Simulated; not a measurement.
# Dielectric response of CaF2 (111) films, part 3 of 3

Aim: the electronic and static ε of fluorite CaF2 (111) from films of several thicknesses in a field.

Plane-wave DFT, PBEsol, built-in PAW.

So far. Step 30 (Response with the atoms relaxed, 15 atoms, units 5): The induced dipole is that of a conductor 14.22 Å thick. Step 31 (Relaxation, 18 atoms, units 6): The gap is 6.82 eV, with the valence edge 8.04 eV and the conduction edge 1.22 eV under the upper vacuum level.

## (32) Side by side

Times are for 4 threads of Arm Neoverse V1, shared host. The runs compared:

```tsv
no.	units	gap by band count (eV)	ionisation energy, upper face (eV)	electron affinity, upper face (eV)	time	memory (GiB)
1	2	6.663	7.990	1.327	15 s	0.58
2	3	6.736	8.015	1.280	27 s	0.74
3	4	6.780	8.027	1.247	50 s	0.92
4	5	6.804	8.033	1.230	71 s	1.1
5	6	6.817	8.036	1.219	1.7 min	1.3
```

The valence density, planar mean (2) oscillates, so the rows of the table below give means over windows of 1.42 Å about each position, cut where the curve ends. Its maxima inside the range that stand out by 2 % of the span (Å: e/Å³): 9.1: 0.813, 9.8: 0.769, 10.5: 0.819, 12.2: 0.819, 12.9: 0.769, 13.6: 0.813. Its minima: 9.5: 0.747, 10.1: 0.747, 11.4: 0.169, 12.6: 0.747, 13.2: 0.747.

The runs together. Valence density, planar mean against z; means over each step:

```tsv
z (Å)	2 (e/Å³)	3 (e/Å³)	4 (e/Å³)	5 (e/Å³)	6 (e/Å³)
4.97	2.4e-6	2.3e-6	2.1e-6	2.0e-6	1.9e-6
6.39	2.3e-4	2.2e-4	2.0e-4	1.9e-4	1.8e-4
7.81	0.0374	0.0357	0.0324	0.0299	0.0267
9.23	0.679	0.670	0.661	0.653	0.642
10.65	0.592	0.600	0.609	0.618	0.628
12.07	0.589	0.572	0.564	0.555	0.546
13.49	0.682	0.699	0.707	0.713	0.719
14.91	0.0389	0.474	0.456	0.451	0.444
16.33	2.4e-4	0.757	0.764	0.769	0.772
17.75	2.5e-6	0.120	0.404	0.388	0.386
19.17	0	6.6e-4	0.775	0.778	0.780
20.59	0	6.3e-6	0.264	0.406	0.401
22.01	0	0	0.00194	0.761	0.756
```

## (33) Single point on the relaxed film, 18 atoms, units 6

File input.yaml:

```yaml
crystal:
  lattice:
    - [3.8608030283, -2.9e-09, 0.0]
    - [-1.9304015116, 3.3435535029, 0.0]
    - [0.0, 0.0, 35.3378285838]
  atoms:
    - { symbol: F, position: [0.6666666667, 0.3333333333, 0.2584287549] }
    - { symbol: Ca, position: [0.3333333333, 0.6666666667, 0.2805476583] }
    - { symbol: F, position: [0.0, 0.0, 0.3024623454] }
    - { symbol: F, position: [0.3333333333, 0.6666666667, 0.3460637206] }
    - { symbol: Ca, position: [0.0, 0.0, 0.3680636317] }
    - { symbol: F, position: [0.6666666667, 0.3333333333, 0.3898797688] }
    - { symbol: F, position: [0.0, 0.0, 0.4342301992] }
    - { symbol: Ca, position: [0.6666666667, 0.3333333333, 0.4560342656] }
    - { symbol: F, position: [0.3333333333, 0.6666666667, 0.4778491285] }
    - { symbol: F, position: [0.6666666667, 0.3333333333, 0.5221508716] }
    - { symbol: Ca, position: [0.3333333333, 0.6666666667, 0.5439657342] }
    - { symbol: F, position: [0.0, 0.0, 0.5657698008] }
    - { symbol: F, position: [0.3333333333, 0.6666666667, 0.6101202309] }
    - { symbol: Ca, position: [0.0, 0.0, 0.6319363682] }
    - { symbol: F, position: [0.6666666667, 0.3333333333, 0.6539362794] }
    - { symbol: F, position: [0.0, 0.0, 0.6975376547] }
    - { symbol: Ca, position: [0.6666666667, 0.3333333333, 0.7194523419] }
    - { symbol: F, position: [0.3333333333, 0.6666666667, 0.7415712452] }
kpoints:
  mp_grid: { grid: [12, 12, 1] }
hamiltonian:
  xc: pbesol
scf:
  occupations: { method: fixed }
  convergence: { dr2_threshold: 1.0e-09 }
efield:
  axis: 3
  dipole_correction: true
  ramp_position: 0.97
  ramp_width: 0.06
output:
  eigenvalues: true
  dos: { projected: true, e_range: [-7, 7] }
  write_potential: true
  write_density: true
  volumetric_format: npy
checkpoint:
  write: end6.run
  compress: false
  write_wavefunctions: false
```

Launch:

```
> dft run input.yaml --threads 4 --pin off --max-ram 16384MiB --backend cpu --events-out ev --progress --plain --runs-dir out
```

Run time: 37 s. Hardware: 4 threads of Arm Neoverse V1, shared host; peak memory 1.5 GiB; 2.5 min of CPU time.

Running mean over 3.152 Å of the planar mean; the ramp of the sawtooth is left out. Electron's electrostatic potential energy less the highest filled level against z:

z (Å), electron's electrostatic potential energy less the highest filled level (eV) and a bar from the least value:
```
        4       8.04 ##############################
        5       8.04 ##############################
        6       8.03 ##############################
        7       7.83 #############################
        8       5.25 ####################
        9       1.47 ######
       10      -0.05 #
       11      -0.28 
       12      -0.32 
       13      -0.16 #
       14      -0.29 
       15      -0.31 
       16      -0.17 #
       17      -0.28 
       18      -0.31 
       19      -0.18 #
       20      -0.27 
       21      -0.31 
       22      -0.19 
       23      -0.27 
       24      -0.31 
       25      -0.14 #
       26       0.56 ###
       27       3.95 ###############
       28       7.33 ###########################
       29       8.02 ##############################
       30       8.04 ##############################
       31       8.04 ##############################
```

The gap is 6.82 eV, with the valence edge 8.04 eV and the conduction edge 1.22 eV under the upper vacuum level.

## (34) Single point, 18 atoms, units 6, field 0.05 V/Å

input.yaml: that of step 33 with these lines changed.

```diff
@@ -30,3 +30,3 @@
   occupations: { method: fixed }
-  convergence: { dr2_threshold: 1.0e-09 }
+  convergence: { dr2_threshold: 1.0e-10 }
 efield:
@@ -36,5 +36,4 @@
   ramp_width: 0.06
+  amplitude: 0.05
 output:
-  eigenvalues: true
-  dos: { projected: true, e_range: [-7, 7] }
   write_potential: true
@@ -42,5 +41 @@
   volumetric_format: npy
-checkpoint:
-  write: end6.run
-  compress: false
-  write_wavefunctions: false
```

Run time: 40 s. Hardware: 4 threads; peak memory 1.5 GiB.

The dipole is 0.0385 e·Å, and the gap on the mesh 6.452 eV.

## (35) Atoms held, 18 atoms, units 6, field -0.05 V/Å

input.yaml: that of step 34 with these lines changed.

```diff
@@ -36,3 +36,3 @@
   ramp_width: 0.06
-  amplitude: 0.05
+  amplitude: -0.05
 output:
```

Elapsed: 40 s, on 4 threads; peak memory 1.5 GiB.

The dipole is -0.0385 e·Å, and the gap on the mesh 6.452 eV.

## (36) Response with the atoms held, 18 atoms, units 6

This step: plane-wave DFT, PBEsol, built-in PAW; response to a field along the normal, atoms held.

Local field over the applied field, running mean. From the potentials at -0.05 and 0.05 V/Å; running mean over 3.152 Å, taken twice. The local field over applied field by z:

z (Å), local field over applied field and a bar from the least value:
```
        5      0.996 ##############################
        6      0.970 #############################
        7      0.891 ########################
        8      0.753 #################
        9      0.597 #########
       10      0.484 ###
       11      0.434 
       12      0.426 
       13      0.428 
       14      0.430 
       15      0.431 
       16      0.431 
       17      0.430 
       18      0.430 
       19      0.431 
       20      0.431 
       21      0.431 
       22      0.429 
       23      0.427 
       24      0.428 
       25      0.460 ##
       26      0.552 #######
       27      0.699 ##############
       28      0.850 ######################
       29      0.951 ###########################
       30      0.991 ##############################
       31      0.999 ##############################
```

The induced dipole is that of a conductor 10.79 Å thick.

## (37) Electronic ε from the series

This step: plane-wave DFT, PBEsol, built-in PAW; permittivity from the thickness series, atoms held.

Each added layer adds t(1 − 1/ε) to the dipole term, so the slope against thickness gives ε without a choice of where the film ends.

This step gave:

```yaml
slope: 0.5693
intercept_of_the_fit: 1.069 Å
eps_of_the_interior: 2.322
```

Table of equivalent conductor thickness by distance between the outer atoms:

```tsv
distance between the outer atoms (Å)	equivalent conductor thickness (Å)
4.64	3.71
7.75	5.48
10.86	7.25
13.97	9.02
17.07	10.8
```

By hand, from the thinnest and the thickest film: slope = (10.789 − 3.712) / (17.073 − 4.640) = 0.569, so ε = 1/(1 − 0.569) = 2.32.

## (38) Static ε from the series

This step: plane-wave DFT, PBEsol, built-in PAW; permittivity from the thickness series, atoms relaxed.

The same fit for the relaxed films. The nearer its slope lies to 1, the more ε hangs on small errors.

Numbers from this step:

```yaml
slope: 0.8742
intercept_of_the_fit: 2.008 Å
eps_of_the_interior: 7.950
```

Table of equivalent conductor thickness by distance between the outer atoms:

```tsv
distance between the outer atoms (Å)	equivalent conductor thickness (Å)
4.64	6.06
10.86	11.5
13.97	14.2
```

By hand, from the thinnest and the thickest film: slope = (14.216 − 6.064) / (13.966 − 4.640) = 0.874, so ε = 1/(1 − 0.874) = 7.94. One nm of such a film has the capacitance of 3.9/7.94 = 0.49 nm of SiO₂ (its equivalent oxide thickness).

## (39) The same run with other settings: kpoints.mp_grid.shift = [0.5, 0.5, 0.0]

This step: plane-wave DFT, PBEsol, built-in PAW.

System of this step: CaF2 (111), 2 units. The cell holds 6 atoms: 4 F and 2 Ca. Its edges and angles: a = 3.861 Å, b = 3.861 Å, c = 22.728 Å, α = 90.0°, β = 90.0°, γ = 120.0°. It derives from CaF2 (fluorite CaF2). Vacuum lies along c.

A run with a changed input: it repeats the earlier run at 0.05 V/Å, 2 units with kpoints.mp_grid.shift to [0.5, 0.5, 0.0].

input.yaml, the sections that differ from step 35:

```yaml
crystal:
  lattice:
    - [3.8608030283, -2.9e-09, 0.0]
    - [-1.9304015116, 3.3435535029, 0.0]
    - [0.0, 0.0, 22.7284987047]
  atoms:
    - { symbol: F, position: [0.6666666667, 0.3333333333, 0.3979166974] }
    - { symbol: Ca, position: [0.3333333333, 0.6666666667, 0.4322845304] }
    - { symbol: F, position: [0.0, 0.0, 0.4666459292] }
    - { symbol: F, position: [0.3333333333, 0.6666666667, 0.5333540643] }
    - { symbol: Ca, position: [0.0, 0.0, 0.567715474] }
    - { symbol: F, position: [0.6666666667, 0.3333333333, 0.6020833047] }
kpoints:
  mp_grid: { grid: [12, 12, 1], shift: [0.5, 0.5, 0.0] }
efield:
  axis: 3
  dipole_correction: true
  ramp_position: 0.97
  ramp_width: 0.06
  amplitude: 0.05
# hamiltonian, scf, output: as in step 35
```

Elapsed: 13 s, on 4 threads; peak memory 0.74 GiB.

This step gave:

```
gap on the k-mesh       : 6.660 eV
dipole along the normal : 0.01324 e·Å
```

```tsv
quantity	this run	earlier run	difference
dipole along the normal (e·Å)	0.01324	0.01324	-6.7e-8
gap on the k-mesh (eV)	6.660	6.630	0.030
```

What moves beyond 0.01 in its unit (for the dipole 0.5 % and 5e-5 e·Å): gap on the k-mesh (+0.0301 eV).

## (40) The same run with other settings: scf.algorithm = "density_mixing"

Another changed input: it repeats the earlier run at 0.05 V/Å, 2 units with scf.algorithm to density_mixing.

input.yaml: that of step 39 with these lines changed.

```diff
@@ -13,3 +13,3 @@
 kpoints:
-  mp_grid: { grid: [12, 12, 1], shift: [0.5, 0.5, 0.0] }
+  mp_grid: { grid: [12, 12, 1] }
 hamiltonian:
@@ -19,2 +19,3 @@
   convergence: { dr2_threshold: 1.0e-10 }
+  algorithm: density_mixing
 efield:
```

It took 6.1 s on 4 threads; peak memory 0.58 GiB; 24 s of CPU time.

This step gave:

| Quantity | Value |
| --- | --- |
| gap on the k-mesh | 6.630 eV |

```tsv
quantity	this run	earlier run	difference
dipole along the normal (e·Å)	0.01324	0.01324	0
gap on the k-mesh (eV)	6.630	6.630	0
```

Nothing in the table moves by 0.01 in its unit (for the dipole 0.5 % and 5e-5 e·Å).

## (41) Outcome

| Item | Value |
| --- | --- |
| electronic ε from the thickness series | 2.32 |
| static ε from the thickness series | 7.95 |
| local electronic ε, middle of 6 units | 2.32 |

The films give an electronic ε of 2.32 and a static ε of 7.95. The slope of the series and the field inside the thickest film give 2.32 and 2.32, in agreement. Ions raise ε from 2.32 to 7.95. The in-plane lattice constants are held at typed bulk values. Semilocal functionals tend to overestimate the electronic ε a little.

[Logs are printed without paths, hosts, clocks, repeated set-up lines and the standing remarks that a program may print on its own settings, such as how far it seeks lower states.]

[Hosts, paths, dates, database ids (printed as entryN), source tags and the programs' standing remarks are cut or masked in the printed files.]

[Maps of the electrostatic potential energy from the program leave out the sawtooth potential of an applied field or a dipole correction, so their vacuum need not be flat; planar profiles and work functions include it.]
